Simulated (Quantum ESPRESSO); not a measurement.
# Band extrema and thermoelectric coefficients of CsLiH2 (invented, alpha-NaFeO2 type), part 4 of 6

How do electrons and holes move in CsLiH2 (invented, alpha-NaFeO2 type)? Find the band edges, their curvature and the transport coefficients against doping.

Quantum ESPRESSO 7.5; DFT PBEsol, scalar-relativistic, plane waves, GBRV ultrasoft pseudopotentials.

So far, gap on the ground-state mesh (eV): step 2 (a first look on a coarse mesh) 1.59; step 3 (relaxation) 1.74. The relaxed cell has a = 3.601, c = 19.056 Å (conventional setting).

**5. Band mesh and path**

A mesh of 12×12×12 points at fixed density shows where the extrema lie and feeds the interpolation.

nscf.in reads:

```
&CONTROL
  verbosity = 'high'
  calculation = 'nscf'
  prefix      = 'x'
  outdir      = './tmp'
  pseudo_dir  = './pseudo'
/
&SYSTEM
  nbnd = 17
  ibrav       = 0
  nat         = 4
  ntyp        = 3
  ecutwfc     = 45.0
  ecutrho     = 270.0
  occupations = 'fixed'
/
&ELECTRONS
  diago_full_acc = .true.
  diago_thr_init = 1.0d-9
  conv_thr         = 1.0d-12
  mixing_beta      = 0.7
  electron_maxstep = 100
/
ATOMIC_SPECIES
 Li      6.9400  Li.upf
 Cs    132.9055  Cs.upf
 H       1.0080  H.upf
CELL_PARAMETERS angstrom
     1.800567987    1.039558412    6.352109718
    -1.800567987    1.039558412    6.352109718
     0.000000000   -2.079116823    6.352109718
ATOMIC_POSITIONS crystal
 Li     0.000000000   0.000000000   0.000000000
 Cs     0.500000000   0.500000000   0.500000000
 H      0.275161709   0.275161709   0.275161709
 H      0.724838291   0.724838291   0.724838291
K_POINTS automatic
 12 12 12 0 0 0
```

Command:

```bash
$ OMP_NUM_THREADS=1 mpirun -n 4 pw.x -nk 4 -in nscf.in > nscf.out
```

The program printed:

```text
[banner, memory and clock lines left out]
Program PWSCF v.7.5

     Atomic positions and unit cell read from directory:
     ./tmp/x.save/

     Message from routine setup:
     using ibrav=0 with symmetry is DISCOURAGED, use correct ibrav instead

     G-vector sticks info

     bravais-lattice index     =            0
     lattice parameter (alat)  =      12.6304  a.u.
     unit-cell volume          =     481.4201 (a.u.)^3
     number of atoms/cell      =            4
     number of atomic types    =            3
     number of electrons       =        14.00
     number of Kohn-Sham states=           17
     kinetic-energy cutoff     =      45.0000  Ry
     charge density cutoff     =     270.0000  Ry
     Exchange-correlation= SLA  PW   PSX  PSC
                           (   1   4  10   8   0   0   0)

     celldm(1)=  12.630388  celldm(2)=   0.000000  celldm(3)=   0.000000
     celldm(4)=   0.000000  celldm(5)=   0.000000  celldm(6)=   0.000000

     crystal axes: (cart. coord. in units of alat)
               a(1) = (   0.269396   0.155536   0.950386 )
               a(2) = (  -0.269396   0.155536   0.950386 )
               a(3) = (   0.000000  -0.311072   0.950386 )

     reciprocal axes: (cart. coord. in units 2 pi/alat)
               b(1) = (  1.856001  1.071563  0.350735 )
               b(2) = ( -1.856001  1.071563  0.350735 )
               b(3) = (  0.000000 -2.143126  0.350735 )

     PseudoPot. # 1 for Li read from file:
     ./pseudo/Li.upf
     Pseudo is Ultrasoft, Zval =  3.0
     Using radial grid of  751 points,  5 beta functions with:
                l(1) =   0
                l(2) =   0
                l(3) =   0
                l(4) =   1
                l(5) =   1
     Q(r) pseudized with 10 coefficients,  rinner =    1.150   1.150   1.150

     PseudoPot. # 2 for Cs read from file:
     ./pseudo/Cs.upf
     Pseudo is Ultrasoft + core correction, Zval =  9.0
     Using radial grid of  905 points,  6 beta functions with:
                l(1) =   0
                l(2) =   0
                l(3) =   1
                l(4) =   1
                l(5) =   2
                l(6) =   2
     Q(r) pseudized with  6 coefficients,  rinner =    1.500   1.500   1.500
                                                       1.500   1.500

     PseudoPot. # 3 for H  read from file:
     ./pseudo/H.upf
     Pseudo is Ultrasoft, Zval =  1.0
     Using radial grid of  615 points,  2 beta functions with:
                l(1) =   0
                l(2) =   0
     Q(r) pseudized with  8 coefficients,  rinner =    0.700

     atomic species   valence    mass     pseudopotential
     Li                3.00     6.94000     Li( 1.00)
     Cs                9.00   132.90550     Cs( 1.00)
     H                 1.00     1.00800     H ( 1.00)

     12 Sym. Ops., with inversion, found

   Cartesian axes

     site n.     atom                  positions (alat units)
         1        Li     tau(   1) = (   0.0000000   0.0000000   0.0000000  )
         2        Cs     tau(   2) = (   0.0000000   0.0000000   1.4255795  )
         3        H      tau(   3) = (   0.0000000   0.0000000   0.7845298  )
         4        H      tau(   4) = (  -0.0000000   0.0000000   2.0666292  )

   Crystallographic axes

     site n.     atom                  positions (cryst. coord.)
         1        Li     tau(   1) = (  0.0000000  0.0000000  0.0000000  )
         2        Cs     tau(   2) = (  0.5000000  0.5000000  0.5000000  )
         3        H      tau(   3) = (  0.2751617  0.2751617  0.2751617  )
         4        H      tau(   4) = (  0.7248383  0.7248383  0.7248383  )

     number of k points=   189
                       cart. coord. in units 2pi/alat
        k(    1) = (   0.0000000   0.0000000   0.0000000), wk =   0.0011574
        k(    2) = (   0.0000000  -0.1785938   0.0292279), wk =   0.0069444
        k(    3) = (   0.0000000  -0.3571876   0.0584558), wk =   0.0069444
        k(    4) = (   0.0000000  -0.5357815   0.0876836), wk =   0.0069444
        k(    5) = (   0.0000000  -0.7143753   0.1169115), wk =   0.0069444
        k(    6) = (   0.0000000  -0.8929691   0.1461394), wk =   0.0069444
        [...]

                       cryst. coord.
        k(    1) = (   0.0000000   0.0000000   0.0000000), wk =   0.0011574
        k(    2) = (   0.0000000   0.0000000   0.0833333), wk =   0.0069444
        k(    3) = (   0.0000000   0.0000000   0.1666667), wk =   0.0069444
        k(    4) = (  -0.0000000  -0.0000000   0.2500000), wk =   0.0069444
        k(    5) = (   0.0000000   0.0000000   0.3333333), wk =   0.0069444
        k(    6) = (   0.0000000   0.0000000   0.4166667), wk =   0.0069444
        [...]

     Dense  grid:    36021 G-vectors     FFT dimensions: (  72,  72,  72)

     Smooth grid:    19665 G-vectors     FFT dimensions: (  54,  54,  54)

     Dynamical RAM for                 wfc:       0.64 MB

     Dynamical RAM for     wfc (w. buffer):       0.64 MB

     Dynamical RAM for           str. fact:       1.65 MB

     Dynamical RAM for           local pot:       0.00 MB

     Dynamical RAM for          nlocal pot:       1.16 MB

     Dynamical RAM for                qrad:       3.96 MB

     Dynamical RAM for          rho,v,vnew:      10.19 MB

     Dynamical RAM for           G-vectors:       2.21 MB

     Dynamical RAM for          h,s,v(r/c):       0.05 MB

     Dynamical RAM for          <psi|beta>:       0.01 MB

     Dynamical RAM for                 psi:       1.27 MB

     Dynamical RAM for                hpsi:       1.27 MB

     Dynamical RAM for                spsi:       1.27 MB

     Dynamical RAM for      wfcinit/wfcrot:       1.28 MB

     Dynamical RAM for           addusdens:      26.24 MB

     The potential is recalculated from file :
     ./tmp/x.save/charge-density

     Starting wfcs are   20 randomized atomic wfcs

     Band Structure Calculation
     Davidson diagonalization with overlap

     Computing kpt #:     1  of    48 on this pool

     Computing kpt #:     2  of    48 on this pool

     Computing kpt #:     3  of    48 on this pool

     Computing kpt #:     4  of    48 on this pool

     Computing kpt #:     5  of    48 on this pool

     Computing kpt #:     6  of    48 on this pool

     Computing kpt #:     7  of    48 on this pool

     Computing kpt #:     8  of    48 on this pool

     Computing kpt #:     9  of    48 on this pool

     Computing kpt #:    10  of    48 on this pool

     Computing kpt #:    11  of    48 on this pool

     Computing kpt #:    12  of    48 on this pool

     Computing kpt #:    13  of    48 on this pool

     Computing kpt #:    14  of    48 on this pool

     Computing kpt #:    15  of    48 on this pool

     Computing kpt #:    16  of    48 on this pool

[...]
Computing kpt #:    41  of    48 on this pool

     Computing kpt #:    42  of    48 on this pool

     Computing kpt #:    43  of    48 on this pool

     Computing kpt #:    44  of    48 on this pool

     Computing kpt #:    45  of    48 on this pool

     Computing kpt #:    46  of    48 on this pool

     Computing kpt #:    47  of    48 on this pool

     Computing kpt #:    48  of    48 on this pool

     ethr =  1.00E-09,  avg # of iterations = 76.4

     End of band structure calculation

          k = 0.0000 0.0000 0.0000 (  2449 PWs)   bands (ev):

   -40.9725 -18.5312  -5.3775  -3.7184  -3.7184   0.4560   3.6499   6.0008
     9.1310   9.1310  11.2790  11.5034  12.6438  12.6438  13.0867  14.0238
    14.0620

          k = 0.0000-0.1786 0.0292 (  2464 PWs)   bands (ev):

   -40.9724 -18.4974  -5.3309  -3.9882  -3.7717   0.5702   3.6046   6.3131
     8.6064   9.3614  11.4775  11.7201  11.9267  12.2131  12.7516  13.8175
    14.4039

          k = 0.0000-0.3572 0.0585 (  2457 PWs)   bands (ev):

   -40.9721 -18.4028  -5.1990  -4.6454  -3.9126   0.8600   3.4830   6.8102
     8.1655  10.0295  10.4137  11.4281  11.5192  11.7642  12.5930  13.7429
    14.6556

          k = 0.0000-0.5358 0.0877 (  2446 PWs)   bands (ev):

   -40.9716 -18.2679  -5.4214  -5.0066  -4.0951   1.2379   3.3302   6.4752
     8.6049   9.5436  10.7437  10.8789  11.1081  11.2560  12.8483  13.9753
    14.5415

     [... levels at further points cut ...]
          k = 0.0000 0.0000-0.5261 (  2486 PWs)   bands (ev):

   -40.9725 -18.5309  -5.4355  -3.7186  -3.7186   1.5842   2.0845   6.4817
     9.1070   9.1070  10.7802  11.4803  11.9055  12.6932  12.6932  15.1411
    15.1411

     highest occupied, lowest unoccupied level (ev):     3.6499    5.3261

     XML data file, pseudopotentials, collected wavefunctions
```

Elapsed: 3 min, on 4 MPI ranks of Arm Neoverse V1, shared host; peak memory 0.11 GiB.

Numbers from this step:

| Property | Result |
| --- | --- |
| gap on the band mesh | 1.676 eV |

**6. Bands along a path**

Eigenvalues along a path through the zone show the dispersion between the points of the mesh.

A path through the symmetry points, for the eye.

bands.in, as its differences from nscf.in of step 5:

```diff
@@ -2,3 +2,3 @@
   verbosity = 'high'
-  calculation = 'nscf'
+  calculation = 'bands'
   prefix      = 'x'
@@ -36,3 +36,12 @@
  H      0.724838291   0.724838291   0.724838291
-K_POINTS automatic
- 12 12 12 0 0 0
+K_POINTS crystal
+ 59
+   0.000000000  0.000000000  0.000000000 1
+   0.062500000  0.062500000  0.062500000 1
+   0.125000000  0.125000000  0.125000000 1
+   0.187500000  0.187500000  0.187500000 1
+   0.250000000  0.250000000  0.250000000 1
+   0.312500000  0.312500000  0.312500000 1
+   0.375000000  0.375000000  0.375000000 1
+   0.437500000  0.437500000  0.437500000 1
+      [... 51 more points cut here ...]
```

Command:

```bash
$ OMP_NUM_THREADS=1 mpirun -n 4 pw.x -nk 4 -in bands.in > bands.out
```

The program printed:

```text
[banner, memory and clock lines left out]
Program PWSCF v.7.5

     Atomic positions and unit cell read from directory:
     ./tmp/x.save/

     Message from routine setup:
     using ibrav=0 with symmetry is DISCOURAGED, use correct ibrav instead

     G-vector sticks info

     bravais-lattice index     =            0
     lattice parameter (alat)  =      12.6304  a.u.
     unit-cell volume          =     481.4201 (a.u.)^3
     number of atoms/cell      =            4
     number of atomic types    =            3
     number of electrons       =        14.00
     number of Kohn-Sham states=           17
     kinetic-energy cutoff     =      45.0000  Ry
     charge density cutoff     =     270.0000  Ry
     Exchange-correlation= SLA  PW   PSX  PSC
                           (   1   4  10   8   0   0   0)

     celldm(1)=  12.630388  celldm(2)=   0.000000  celldm(3)=   0.000000
     celldm(4)=   0.000000  celldm(5)=   0.000000  celldm(6)=   0.000000

     crystal axes: (cart. coord. in units of alat)
               a(1) = (   0.269396   0.155536   0.950386 )
               a(2) = (  -0.269396   0.155536   0.950386 )
               a(3) = (   0.000000  -0.311072   0.950386 )

     reciprocal axes: (cart. coord. in units 2 pi/alat)
               b(1) = (  1.856001  1.071563  0.350735 )
               b(2) = ( -1.856001  1.071563  0.350735 )
               b(3) = (  0.000000 -2.143126  0.350735 )

     PseudoPot. # 1 for Li read from file:
     ./pseudo/Li.upf
     Pseudo is Ultrasoft, Zval =  3.0
     Using radial grid of  751 points,  5 beta functions with:
                l(1) =   0
                l(2) =   0
                l(3) =   0
                l(4) =   1
                l(5) =   1
     Q(r) pseudized with 10 coefficients,  rinner =    1.150   1.150   1.150

     PseudoPot. # 2 for Cs read from file:
     ./pseudo/Cs.upf
     Pseudo is Ultrasoft + core correction, Zval =  9.0
     Using radial grid of  905 points,  6 beta functions with:
                l(1) =   0
                l(2) =   0
                l(3) =   1
                l(4) =   1
                l(5) =   2
                l(6) =   2
     Q(r) pseudized with  6 coefficients,  rinner =    1.500   1.500   1.500
                                                       1.500   1.500

     PseudoPot. # 3 for H  read from file:
     ./pseudo/H.upf
     Pseudo is Ultrasoft, Zval =  1.0
     Using radial grid of  615 points,  2 beta functions with:
                l(1) =   0
                l(2) =   0
     Q(r) pseudized with  8 coefficients,  rinner =    0.700

     atomic species   valence    mass     pseudopotential
     Li                3.00     6.94000     Li( 1.00)
     Cs                9.00   132.90550     Cs( 1.00)
     H                 1.00     1.00800     H ( 1.00)

     12 Sym. Ops., with inversion, found

   Cartesian axes

     site n.     atom                  positions (alat units)
         1        Li     tau(   1) = (   0.0000000   0.0000000   0.0000000  )
         2        Cs     tau(   2) = (   0.0000000   0.0000000   1.4255795  )
         3        H      tau(   3) = (   0.0000000   0.0000000   0.7845298  )
         4        H      tau(   4) = (  -0.0000000   0.0000000   2.0666292  )

   Crystallographic axes

     site n.     atom                  positions (cryst. coord.)
         1        Li     tau(   1) = (  0.0000000  0.0000000  0.0000000  )
         2        Cs     tau(   2) = (  0.5000000  0.5000000  0.5000000  )
         3        H      tau(   3) = (  0.2751617  0.2751617  0.2751617  )
         4        H      tau(   4) = (  0.7248383  0.7248383  0.7248383  )

     number of k points=    59
                       cart. coord. in units 2pi/alat
        k(    1) = (   0.0000000   0.0000000   0.0000000), wk =   0.0338983
        k(    2) = (   0.0000000   0.0000000   0.0657627), wk =   0.0338983
        k(    3) = (   0.0000000   0.0000000   0.1315255), wk =   0.0338983
        k(    4) = (  -0.0000000   0.0000000   0.1972882), wk =   0.0338983
        k(    5) = (   0.0000000   0.0000000   0.2630509), wk =   0.0338983
        k(    6) = (  -0.0000000   0.0000000   0.3288137), wk =   0.0338983
        [...]

                       cryst. coord.
        k(    1) = (   0.0000000   0.0000000   0.0000000), wk =   0.0338983
        k(    2) = (   0.0625000   0.0625000   0.0625000), wk =   0.0338983
        k(    3) = (   0.1250000   0.1250000   0.1250000), wk =   0.0338983
        k(    4) = (   0.1875000   0.1875000   0.1875000), wk =   0.0338983
        k(    5) = (   0.2500000   0.2500000   0.2500000), wk =   0.0338983
        k(    6) = (   0.3125000   0.3125000   0.3125000), wk =   0.0338983
        [...]

     Dense  grid:    36021 G-vectors     FFT dimensions: (  72,  72,  72)

     Smooth grid:    19665 G-vectors     FFT dimensions: (  54,  54,  54)

     Dynamical RAM for                 wfc:       0.64 MB

     Dynamical RAM for     wfc (w. buffer):       0.64 MB

     Dynamical RAM for           str. fact:       1.65 MB

     Dynamical RAM for           local pot:       0.00 MB

     Dynamical RAM for          nlocal pot:       1.16 MB

     Dynamical RAM for                qrad:       3.96 MB

     Dynamical RAM for          rho,v,vnew:      10.19 MB

     Dynamical RAM for           G-vectors:       2.21 MB

     Dynamical RAM for          h,s,v(r/c):       0.05 MB

     Dynamical RAM for          <psi|beta>:       0.01 MB

     Dynamical RAM for                 psi:       1.27 MB

     Dynamical RAM for                hpsi:       1.27 MB

     Dynamical RAM for                spsi:       1.27 MB

     Dynamical RAM for      wfcinit/wfcrot:       1.28 MB

     Dynamical RAM for           addusdens:      26.24 MB

     The potential is recalculated from file :
     ./tmp/x.save/charge-density

     Starting wfcs are   20 randomized atomic wfcs

     Band Structure Calculation
     Davidson diagonalization with overlap

     Computing kpt #:     1  of    15 on this pool

     Computing kpt #:     2  of    15 on this pool

     Computing kpt #:     3  of    15 on this pool

     Computing kpt #:     4  of    15 on this pool

     Computing kpt #:     5  of    15 on this pool

     Computing kpt #:     6  of    15 on this pool

     Computing kpt #:     7  of    15 on this pool

     Computing kpt #:     8  of    15 on this pool

     Computing kpt #:     9  of    15 on this pool

     Computing kpt #:    10  of    15 on this pool

     Computing kpt #:    11  of    15 on this pool

     Computing kpt #:    12  of    15 on this pool

     Computing kpt #:    13  of    15 on this pool

     Computing kpt #:    14  of    15 on this pool

     Computing kpt #:    15  of    15 on this pool

     ethr =  1.00E-09,  avg # of iterations = 75.2

     End of band structure calculation

          k = 0.0000 0.0000 0.0000 (  2449 PWs)   bands (ev):

   -40.9725 -18.5312  -5.3775  -3.7184  -3.7184   0.4560   3.6499   6.0008
     9.1310   9.1310  11.2790  11.5034  12.6438  12.6438  13.0867  14.0238
    14.0620

          k = 0.0000 0.0000 0.0658 (  2464 PWs)   bands (ev):

   -40.9725 -18.5312  -5.3798  -3.7184  -3.7184   0.4801   3.6038   6.0248
     9.1301   9.1301  11.1958  11.5677  12.6440  12.6440  12.9841  14.0892
    14.0892

          k = 0.0000 0.0000 0.1315 (  2467 PWs)   bands (ev):

   -40.9725 -18.5311  -5.3862  -3.7185  -3.7185   0.5519   3.4728   6.0895
     9.1275   9.1275  11.0541  11.6623  12.6454  12.6454  12.7487  14.1686
    14.1686

          k =-0.0000 0.0000 0.1973 (  2477 PWs)   bands (ev):

   -40.9725 -18.5311  -5.3958  -3.7185  -3.7185   0.6687   3.2753   6.1780
     9.1236   9.1236  10.9226  11.7403  12.4687  12.6496  12.6496  14.2939
    14.2939

     [... levels at further points cut ...]
          k = 0.0000 0.0000 0.0000 (  2449 PWs)   bands (ev):

   -40.9725 -18.5312  -5.3775  -3.7184  -3.7184   0.4560   3.6499   6.0008
     9.1310   9.1310  11.2790  11.5034  12.6438  12.6438  13.0867  14.0238
    14.0620

     XML data file, pseudopotentials, collected wavefunctions
```

The job ended after 52 s (4 MPI ranks; peak memory 0.11 GiB).

Electronic bands along the path, in eV, zero at the Fermi or highest occupied level of the dense run; v1 is the highest filled band, c1 the lowest empty one:

```tsv
point	v2	v1	c1	c2	c3	c4
Γ	-3.19	0.00	2.35	5.48	5.48	7.63
halfway	-2.82	-0.62	2.62	5.47	5.47	7.17
T	-2.07	-1.56	2.83	5.46	5.46	7.13
halfway	-1.84	-0.58	3.58	4.69	4.76	4.80
H2	-0.99	-0.70	3.44	3.83	4.53	5.24
jump to H0	-0.99	-0.70	3.44	3.83	4.53	5.24
halfway	-1.50	-0.26	2.67	3.74	3.96	6.51
L	-1.87	-0.01	1.75	2.90	4.94	6.42
halfway	-2.41	-0.32	2.83	4.96	5.89	7.09
Γ	-3.19	0.00	2.35	5.48	5.48	7.63
halfway	-2.14	-0.47	3.56	4.59	5.01	6.50
S0	-0.86	-0.84	3.45	3.75	4.51	5.58
jump to S2	-0.86	-0.84	3.45	3.75	4.51	5.58
halfway	-1.02	-0.91	2.58	4.64	4.66	5.18
F	-1.19	-0.96	1.68	4.36	5.00	5.85
halfway	-2.25	-0.53	2.93	5.19	5.26	7.13
Γ	-3.19	0.00	2.35	5.48	5.48	7.63
```

The electronic bands as a text plot (rows in eV, shown from -3.2 to 5.7 only; labels by their first letter):

```
    5.5 |++++++  +   +  +        +   ++++      +++++ +   +     ++
    5.1 |     +    ++  +      +++ +  ++ +   +++++   + +++  ++  +
    4.8 |         +   + ++   +     ++       +       ++    +   +
    4.4 |      ++  +++ +   ++    +       ++      +++ +++++   +
    4.0 |        + ++ +   +                + ++   ++
    3.7 |      ++ ++++ ++++    ++          +++++++
    3.3 |             ++ + +  +    +     ++     ++++         +
    2.9 |   +++             ++    + +                      ++ +
    2.5 |+++              +      +   ++ +           +     +    +
    2.2 |                  ++  ++      +             +   +      +
    1.8 |                    ++                       +++
    1.4 |
    1.1 |
    0.7 |
    0.3 |
    0.0 |*           *     ****    ********                   ***
   -0.4 | *       *** *  **    ****        **              ***
   -0.8 |  *     *     **                    *********** **
   -1.2 |   *  **     ** *                     *    *****
   -1.5 |    **      *    **                 **          *
   -1.9 |    ********       *****                         *
   -2.3 |   *                    **         *              **
   -2.6 |  *                       *       *                 *
   -3.0 |**                         *******                   ***
         Γ   T        H|H    L         Γ         S|S   F        Γ
```

The path shows an indirect gap of 1.68 eV (valence top at Γ, conduction bottom at F). The least direct gap is 1.75 eV.

(Part 4 of 6 ends here.)

[Launcher and loader lines and one remark on files are left out of these logs.]

[Logs are printed without paths, hosts, clocks, repeated set-up lines and the standing remarks that a program may print on its own settings, such as how far it seeks lower states.]

[Hosts, paths, dates, database ids (printed as entryN), source tags and the programs' standing remarks are cut or masked in the printed files.]
